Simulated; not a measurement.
## Quasiparticle gap of TeWS (2H monolayer (Janus))

How far does one-shot GW move the PBEsol gap of TeWS (2H monolayer (Janus))?

Main program and level: unnamed code; PBEsol, then G0W0 on it, plane waves, PAW.

Most raw output is cut from this account.

In doubt: masses and optical values from hybrid runs of this build are listed as unsure (in some of the runs), which bears on the screening that GW takes from such a start.

## 1. The starting structure

The cell holds 3 atoms: 1 W, 1 S and 1 Te. Its edges and angles: a = 3.317 Å, b = 3.317 Å, c = 30.000 Å, α = 90.0°, β = 90.0°, γ = 120.0°. Vacuum lies along c.

The structure was relaxed with PBEsol. The runs that relaxed it are not among those shown. Spin-orbit coupling is left out unless a step names it. The Coulomb interaction is cut off across the vacuum.

The logs state that the PAW files were generated under PBE.

## 2. Bands along the symmetry lines

Levels along a band path and on the mesh show where this functional puts the band edges.

This step: DFT, PBEsol, plane waves, PAW; PAW set soft_1.

input.yaml

```yaml
crystal:
  lattice:
    - [3.3167093228, 0.0, 0.0]
    - [-1.6583546614, 2.8723545305, 0.0]
    - [0.0, 0.0, 30.0]
  atoms:
    - { symbol: W, position: [0.3333333333, 0.6666666667, 0.5071411286] }
    - { symbol: S, position: [0.6666666667, 0.3333333333, 0.5563709437] }
    - { symbol: Te, position: [0.6666666667, 0.3333333333, 0.4436290563] }
  periodic: [true, true, false]
kpoints:
  mp_grid: { grid: [6, 6, 1] }
  band_path:
    path:
      - [0, 0, 0]
      - [0.5, 0, 0]
      - [0.3333333333333, 0.3333333333333, 0]
      - [0, 0, 0]
    npoints: 10
hamiltonian:
  xc: pbesol
  pseudopotentials: { kind: paw, paw: { folder: soft_1 }, xc_functional: pbe }
scf:
  occupations: { method: fermi_dirac, width: 0.02 }
  n_extra_bands: 5
output:
  eigenvalues: true
  write_density: true
  write_potential: true
  elf: true
  volumetric_format: npy
```

The run is started by

```console
$ dft run input.yaml --threads 4 --pin off --max-ram 17510MiB --backend cpu --events-out ev --progress --plain --runs-dir out
```

Run time: 3.6 s. Hardware: 4 threads of Arm Neoverse V2, shared host; peak memory 0.54 GiB; 13 s of CPU time.

This step gave:

```
filled bands                    : 18
gap                             : 1.341 eV
valence top at                  : Γ
conduction bottom at            : k = (0.200, 0.200, 0.000)
least direct gap                : 1.682 eV
cell height                     : 30.00 Å
thickness between outer atoms   : 3.382 Å
ionisation potential (top face) : 5.774 eV
electron affinity (top face)    : 4.433 eV
```

Over mesh and path the gap is 1.341 eV, from k = Γ to k = (0.200, 0.200, 0.000). The least direct gap found is 1.682 eV, at k = (0.333, 0.333, 0.000). On the 6×6×1 mesh alone the same run gives 1.368 eV, so that mesh misses an edge of PBEsol: 1.368 − 1.341 = +0.027 eV. The program's warnings for this run: xc potential rough in thin density.

The electronic bands at the labelled points (eV, zero at the top of the highest nominally filled band):

| point | band 15 | band 16 | band 17 | band 18 | band 19 | band 20 | band 21 | band 22 |
| --- | --- | --- | --- | --- | --- | --- | --- | --- |
| Γ | -2.80 | -0.89 | -0.89 | 0.00 | 2.81 | 2.81 | 3.73 | 3.87 |
| halfway | -2.85 | -2.00 | -1.12 | -0.75 | 1.60 | 2.46 | 3.03 | 4.00 |
| M | -3.25 | -2.21 | -0.96 | -0.67 | 2.15 | 2.30 | 3.26 | 4.32 |
| halfway | -3.49 | -2.70 | -2.15 | -0.41 | 1.85 | 2.65 | 3.27 | 3.70 |
| K | -3.68 | -3.52 | -2.20 | -0.29 | 1.39 | 2.47 | 3.45 | 4.73 |
| halfway | -3.30 | -1.98 | -1.71 | -0.49 | 1.37 | 2.26 | 2.82 | 4.06 |
| Γ | -2.80 | -0.89 | -0.89 | 0.00 | 2.81 | 2.81 | 3.73 | 3.87 |

ELF in the ca plane at fractional y = 0.333, with atoms of S and Te within 0.2 Å of it. It is the smooth field of the valence electrons, not physical close to the nuclei.

Ten even steps from '0' (0.00) to '9' (0.94), each cell a mean:
```
00000000000002468754456322478888742000000000
00000000000014688631135423675589974100000000
00000000000025788510024323660179985200000000
00000000000024788520024423672289985200000000
00000000000013578643345422587799863100000000
00000000000001246655555322367776421000000000
00000000000000012334442223223321000000000000
00000000000000001123332133112110000000000000
00000000000000124555554222245553210000000000
```
Columns run along c (16.0 Å, from fractional 0.21 to 0.74 of the cell), rows up along a (3.3 Å). Atoms in or near the plane, at fractional coordinates: S at (0.56, 0.67), Te at (0.44, 0.67).

Electrostatic potential energy in the ca plane at fractional y = 0.333, with atoms of S and Te within 0.2 Å of it. With pseudopotentials it is smooth inside the atoms' cores, unlike the true potential.

Ten even steps from '0' (-40 eV) to '9' (1 eV), each cell a mean:
```
99999999999985212677777645799999999999999999
99999999999861252268885100389999999999999999
99999999999851796068884000179999999999999999
99999999999861584168884000289999999999999999
99999999999973111478887312689999999999999999
99999999999987545777677777899999999999999999
99999999999998888876457889999999999999999999
99999999999999888875457899999999999999999999
99999999999998777876567888999999999999999999
```
Columns run along c (16.0 Å, from fractional 0.27 to 0.80 of the cell; values clipped at the 3rd and 97th percentile), rows up along a (3.3 Å). Atoms in or near the plane, at fractional coordinates: S at (0.56, 0.67), Te at (0.44, 0.67).

## 3. G0W0 on the 6×6×1 mesh

G0W0 replaces the xc potential by a self-energy built once from the orbitals of the start. Levels are corrected in the window of bands that the input names, at points of the mesh.

This step: G0W0 on PBEsol, plane waves, PAW; PAW set soft_1.

input.yaml, the sections that differ from step 2:

```yaml
kpoints:
  mp_grid: { grid: [6, 6, 1] }
scf:
  occupations: { method: fixed }
  convergence: { dr2_threshold: 1.0e-10 }
gw:
  n_empty_bands: 554
  ecut_chi: 90.0
  qp_bands: [v2, c2]
  qp_kpoints: band_edges
  screening: { model: contour_deformation }
# crystal, hamiltonian: as in step 2
# output: removed
```

Run time: 5.7 min. Hardware: 4 threads; peak memory 5.6 GiB.

Numbers from this step:

```
bands summed                                    : 572
plane waves in the screening matrix             : 593
q-points in the mesh                            : 36
G0W0 gap over the corrected points              : 2.074 eV
k of the valence top                            : 0, 0, 0
k of the conduction bottom                      : 0.1667, 0.1667, 0
starting gap on the mesh                        : 1.368 eV
Z at the valence top                            : 0.7231
Z at the conduction bottom                      : 0.7365
least direct G0W0 gap over the corrected points : 2.369 eV
```

Over all 7 irreducible mesh points the G0W0 gap is 2.074 eV, from k = Γ to k = (0.167, 0.167, 0.000). The PBEsol gap of this run on the mesh is 1.368 eV. The two states that bound the G0W0 gap lie that far apart at the start, so the correction of the gap is 2.074 − 1.368 = +0.706 eV.

Labels follow the order of the start: v1 is the top filled band, c1 the lowest empty one; levels that stay degenerate share a row, the window can cut a multiplet, doubted levels are not marked in this list, bands outside the window were not corrected, and the list may be a part of the corrected levels. The levels before and after the correction (eV, zero at the valence-band top of each column):

|  | conduction bottom | valence top |
| --- | --- | --- |
| Kohn-Sham | 1.37 | 0.00 |
| G0W0 | 2.07 | 0.00 |

|  | level | occupation | energy (eV) |
| --- | --- | --- | --- |
| Kohn-Sham | Γ v2 | 2 | -0.889 |
| Kohn-Sham | Γ v1 | 2 | 0.000 |
| Kohn-Sham | Γ c1-c2 | 0 | 2.805 |
| Kohn-Sham | (0.167 0.167 0) v2 | 2 | -1.709 |
| Kohn-Sham | (0.167 0.167 0) v1 | 2 | -0.486 |
| Kohn-Sham | (0.167 0.167 0) c1 | 0 | 1.368 |
| Kohn-Sham | (0.167 0.167 0) c2 | 0 | 2.264 |
| G0W0 | Γ v2 | 2 | -0.776 |
| G0W0 | Γ v1 | 2 | 0.000 |
| G0W0 | Γ c1-c2 | 0 | 3.564 |
| G0W0 | (0.167 0.167 0) v2 | 2 | -1.827 |
| G0W0 | (0.167 0.167 0) v1 | 2 | -0.466 |
| G0W0 | (0.167 0.167 0) c1 | 0 | 2.074 |
| G0W0 | (0.167 0.167 0) c2 | 0 | 3.020 |

The parts of the quasiparticle energy for the two states that bound the G0W0 gap, in eV on the run's own scale (QP = start + Σx + Σc − Vxc, with Σc at the quasiparticle energy):

| edge | k | band | start | Σx | Σc | Vxc | Z | QP |
| --- | --- | --- | --- | --- | --- | --- | --- | --- |
| valence top | Γ | 18 | −5.086 | −17.661 | 0.719 | −16.712 | 0.723 | −5.316 |
| conduction bottom | (0.167, 0.167, 0.000) | 19 | −3.718 | −13.158 | −3.440 | −17.076 | 0.737 | −3.241 |

## 4. Spin-orbit coupling in PBEsol

This run has two-component orbitals with spin-orbit coupling.

This step: DFT, PBEsol with spin-orbit coupling, plane waves, PAW; PAW set soft_1.

input.yaml

```yaml
crystal:
  lattice:
    - [3.3167093228, 0.0, 0.0]
    - [-1.6583546614, 2.8723545305, 0.0]
    - [0.0, 0.0, 30.0]
  atoms:
    - { symbol: W, position: [0.3333333333, 0.6666666667, 0.5071411286] }
    - { symbol: S, position: [0.6666666667, 0.3333333333, 0.5563709437] }
    - { symbol: Te, position: [0.6666666667, 0.3333333333, 0.4436290563] }
  periodic: [true, true, false]
kpoints:
  mp_grid: { grid: [9, 9, 1] }
  band_path:
    path:
      - [0, 0, 0]
      - [0.5, 0, 0]
      - [0.3333333333333, 0.3333333333333, 0]
      - [0, 0, 0]
    npoints: 10
hamiltonian:
  xc: pbesol
  pseudopotentials: { kind: paw_fr, paw: { folder: soft_1 }, xc_functional: pbe }
scf:
  occupations: { method: fixed }
  n_extra_bands: 10
magnetization:
  noncollinear: true
  spin_orbit: true
output:
  eigenvalues: true
```

The job ended after 25 s (4 threads; peak memory 1.3 GiB).

Numbers from this step:

* filled bands: 36
* gap: 1.208 eV
* valence top at: k = (0.050, 0.000, 0.000)
* conduction bottom at: k = (0.200, 0.200, 0.000)
* least direct gap: 1.432 eV
* cell height: 30.00 Å
* thickness between outer atoms: 3.382 Å
* ionisation potential (top face): 5.716 eV
* electron affinity (top face): 4.508 eV

Over mesh and path the gap is 1.208 eV, from k = (0.050, 0.000, 0.000) to k = (0.200, 0.200, 0.000). The least direct gap found is 1.432 eV, at k = (0.333, 0.333, 0.000). On the 9×9×1 mesh alone the same run gives 1.291 eV, so that mesh misses an edge of PBEsol+SOC: 1.291 − 1.208 = +0.083 eV. PBEsol+SOC against PBEsol: 1.208 − 1.341 = −0.133 eV. The runs also differ in mesh (6×6×1 and 9×9×1), and the valence top lies at another k point, so how much of this comes from spin-orbit coupling alone is not known.

## 5. The runs together

Each gap is the least one over the points named; times are wall times on shared hosts, not benchmarks. A G0W0 time includes the run's own self-consistent start. Rows marked * are further runs, not shown as steps, whose inputs differ from the G0W0 step on the same start in the columns given; solver thresholds can differ too.

| level | mesh | files, cutoff | bands summed, screening | points | gap (eV) | valence top | conduction bottom | least direct gap (eV) | time |
| --- | --- | --- | --- | --- | --- | --- | --- | --- | --- |
| PBEsol | 6×6×1 | soft_1 PAW, 420 eV | - | mesh and path | 1.341 | Γ | (0.200, 0.200, 0.000) | 1.682 | 3.6 s |
| PBEsol+SOC | 9×9×1 | soft_1 PAW, 420 eV | - | mesh and path | 1.208 | (0.050, 0.000, 0.000) | (0.200, 0.200, 0.000) | 1.432 | 25 s |
| G0W0@PBEsol* | 6×6×1 | soft_1 PAW, 420 eV | 109, 27 eV | all 7 irreducible mesh points | 2.070 | Γ | (0.167, 0.167, 0.000) | 2.380 | 19 s |
| G0W0@PBEsol* | 6×6×1 | soft_1 PAW, 420 eV | 275, 54 eV | all 7 irreducible mesh points | 2.069 | Γ | (0.167, 0.167, 0.000) | 2.380 | 70 s |
| G0W0@PBEsol | 6×6×1 | soft_1 PAW, 420 eV | 572, 90 eV | all 7 irreducible mesh points | 2.074 | Γ | (0.167, 0.167, 0.000) | 2.369 | 5.7 min |
| G0W0@PBEsol* | 6×6×1 | soft_1 PAW, 420 eV | 1035, 135 eV | all 7 irreducible mesh points | 2.086 | Γ | (0.167, 0.167, 0.000) | 2.363 | 25 min |
| G0W0@PBEsol* | 9×9×1 | soft_1 PAW, 420 eV | 275, 54 eV | all 12 irreducible mesh points | 2.143 | Γ | (0.111, 0.222, 0.000) | 2.391 | 3.5 min |
| G0W0@PBEsol* | 3×3×1 | soft_1 PAW, 420 eV | 275, 54 eV | all 3 irreducible mesh points | 2.070 | Γ | (0.333, 0.333, 0.000) | 2.242 | 18 s |

## 6. Outcome

* PBEsol gap over mesh and path: 1.341 eV, from k = Γ to k = (0.200, 0.200, 0.000)
* G0W0@PBEsol gap over all 7 irreducible mesh points: 2.074 eV, from k = Γ to k = (0.167, 0.167, 0.000)
* PBEsol+SOC gap over mesh and path: 1.208 eV
* estimated limit in bands and cutoff, on this mesh: 2.101 eV
* GW settings: 6×6×1 mesh, 554 empty bands, screening to 90 eV, PAW set soft_1 files
* known limits: finite bands, screening cutoff and k mesh; no spin-orbit coupling in G0W0; screening cutoff under 40 eV in some runs; crude mesh

In words: Over all 7 irreducible mesh points the G0W0 gap is 2.074 eV, from k = Γ to k = (0.167, 0.167, 0.000). The PBEsol gap of this run on the mesh is 1.368 eV. The two states that bound the G0W0 gap lie that far apart at the start, so the correction of the gap is 2.074 − 1.368 = +0.706 eV. The valence state moves by −5.316 − (−5.086) = −0.230 eV and the conduction state by −3.241 − (−3.718) = +0.477 eV, on the run's own scale; with 109 bands the edge states move by +0.336 and +1.038 eV, so the split between the edges depends on the bands and cutoff. Over mesh and path, PBEsol puts the conduction bottom at k = (0.200, 0.200, 0.000), where no G0W0 correction was computed. The G0W0 gap over the whole zone is therefore not known from this run; at its settings it can only be equal to or under the 2.074 eV found, and no correction is carried over from another point. For the start itself the gap is 1.341 eV over mesh and path and 1.368 eV on the mesh of the G0W0 run. From 109 bands and 27 eV to 1035 bands and 135 eV the gap moves by 2.086 − 2.070 = +0.016 eV (rung by rung 2.070, 2.069, 2.074, 2.086 eV); bands and screening cutoff rise together, so their parts are not told apart. A line in one over the bands through the two highest rungs gives 2.086 + (2.086 − 2.074) × 572 / (1035 − 572) = 2.101 eV, and through the pair below 2.074 + (2.074 − 2.069) × 275 / (572 − 275) = 2.079 eV. The two agree within 0.03 eV and the same two states bound the gap in each rung, so 2.101 eV is taken as an estimate of the limit on this mesh. With the 9×9×1 mesh in place of the 6×6×1 mesh and all else as in the G0W0@PBEsol row with 275 bands, the gap differs by 2.143 − 2.069 = +0.074 eV, and that of the start by 1.387 − 1.368 = +0.019 eV; an edge lies at another k point, so this need not be the shift of one pair of states. With the 3×3×1 mesh in place of the 6×6×1 mesh and all else as in the G0W0@PBEsol row with 275 bands, the gap differs by 2.070 − 2.069 = +0.001 eV, and that of the start by 1.431 − 1.368 = +0.063 eV; an edge lies at another k point, so this need not be the shift of one pair of states. G0W0 on other starts in this series, not shown as steps and not all at these settings: 2.293 eV on HSE06 (6×6×1, soft_1 PAW, 275 bands, 54 eV). PBEsol+SOC against PBEsol: 1.208 − 1.341 = −0.133 eV. The runs also differ in mesh (6×6×1 and 9×9×1), and the valence top lies at another k point, so how much of this comes from spin-orbit coupling alone is not known. What spin-orbit coupling does to the G0W0 levels was not computed, so no sum with the G0W0 gap is formed. The G0W0 runs are scalar-relativistic. G0W0 is shown with one set of atomic data (soft_1 PAW), so the error from the files is not known here. A screening cutoff under 40 eV is crude: G0W0@PBEsol with 109 bands at 27 eV. The 3×3×1 mesh is crude for this cell: the images of its supercell lie only 10 Å apart.

[Paths, hosts, dates, memory and timing lines, banners, echoed tables and standing remarks are left out of the program output.]

[Logs are printed without paths, hosts, clocks, repeated set-up lines and the standing remarks that a program may print on its own settings, such as how far it seeks lower states.]

[Runs of the session that timed out or met a known fault of the program may be left out.]

[Cells called generated may have been cut or substituted from an entry of the Crystallography Open Database or the Materials Project.]

[Hosts, paths, dates, database ids (printed as entryN), source tags and the programs' standing remarks are cut or masked in the printed files.]
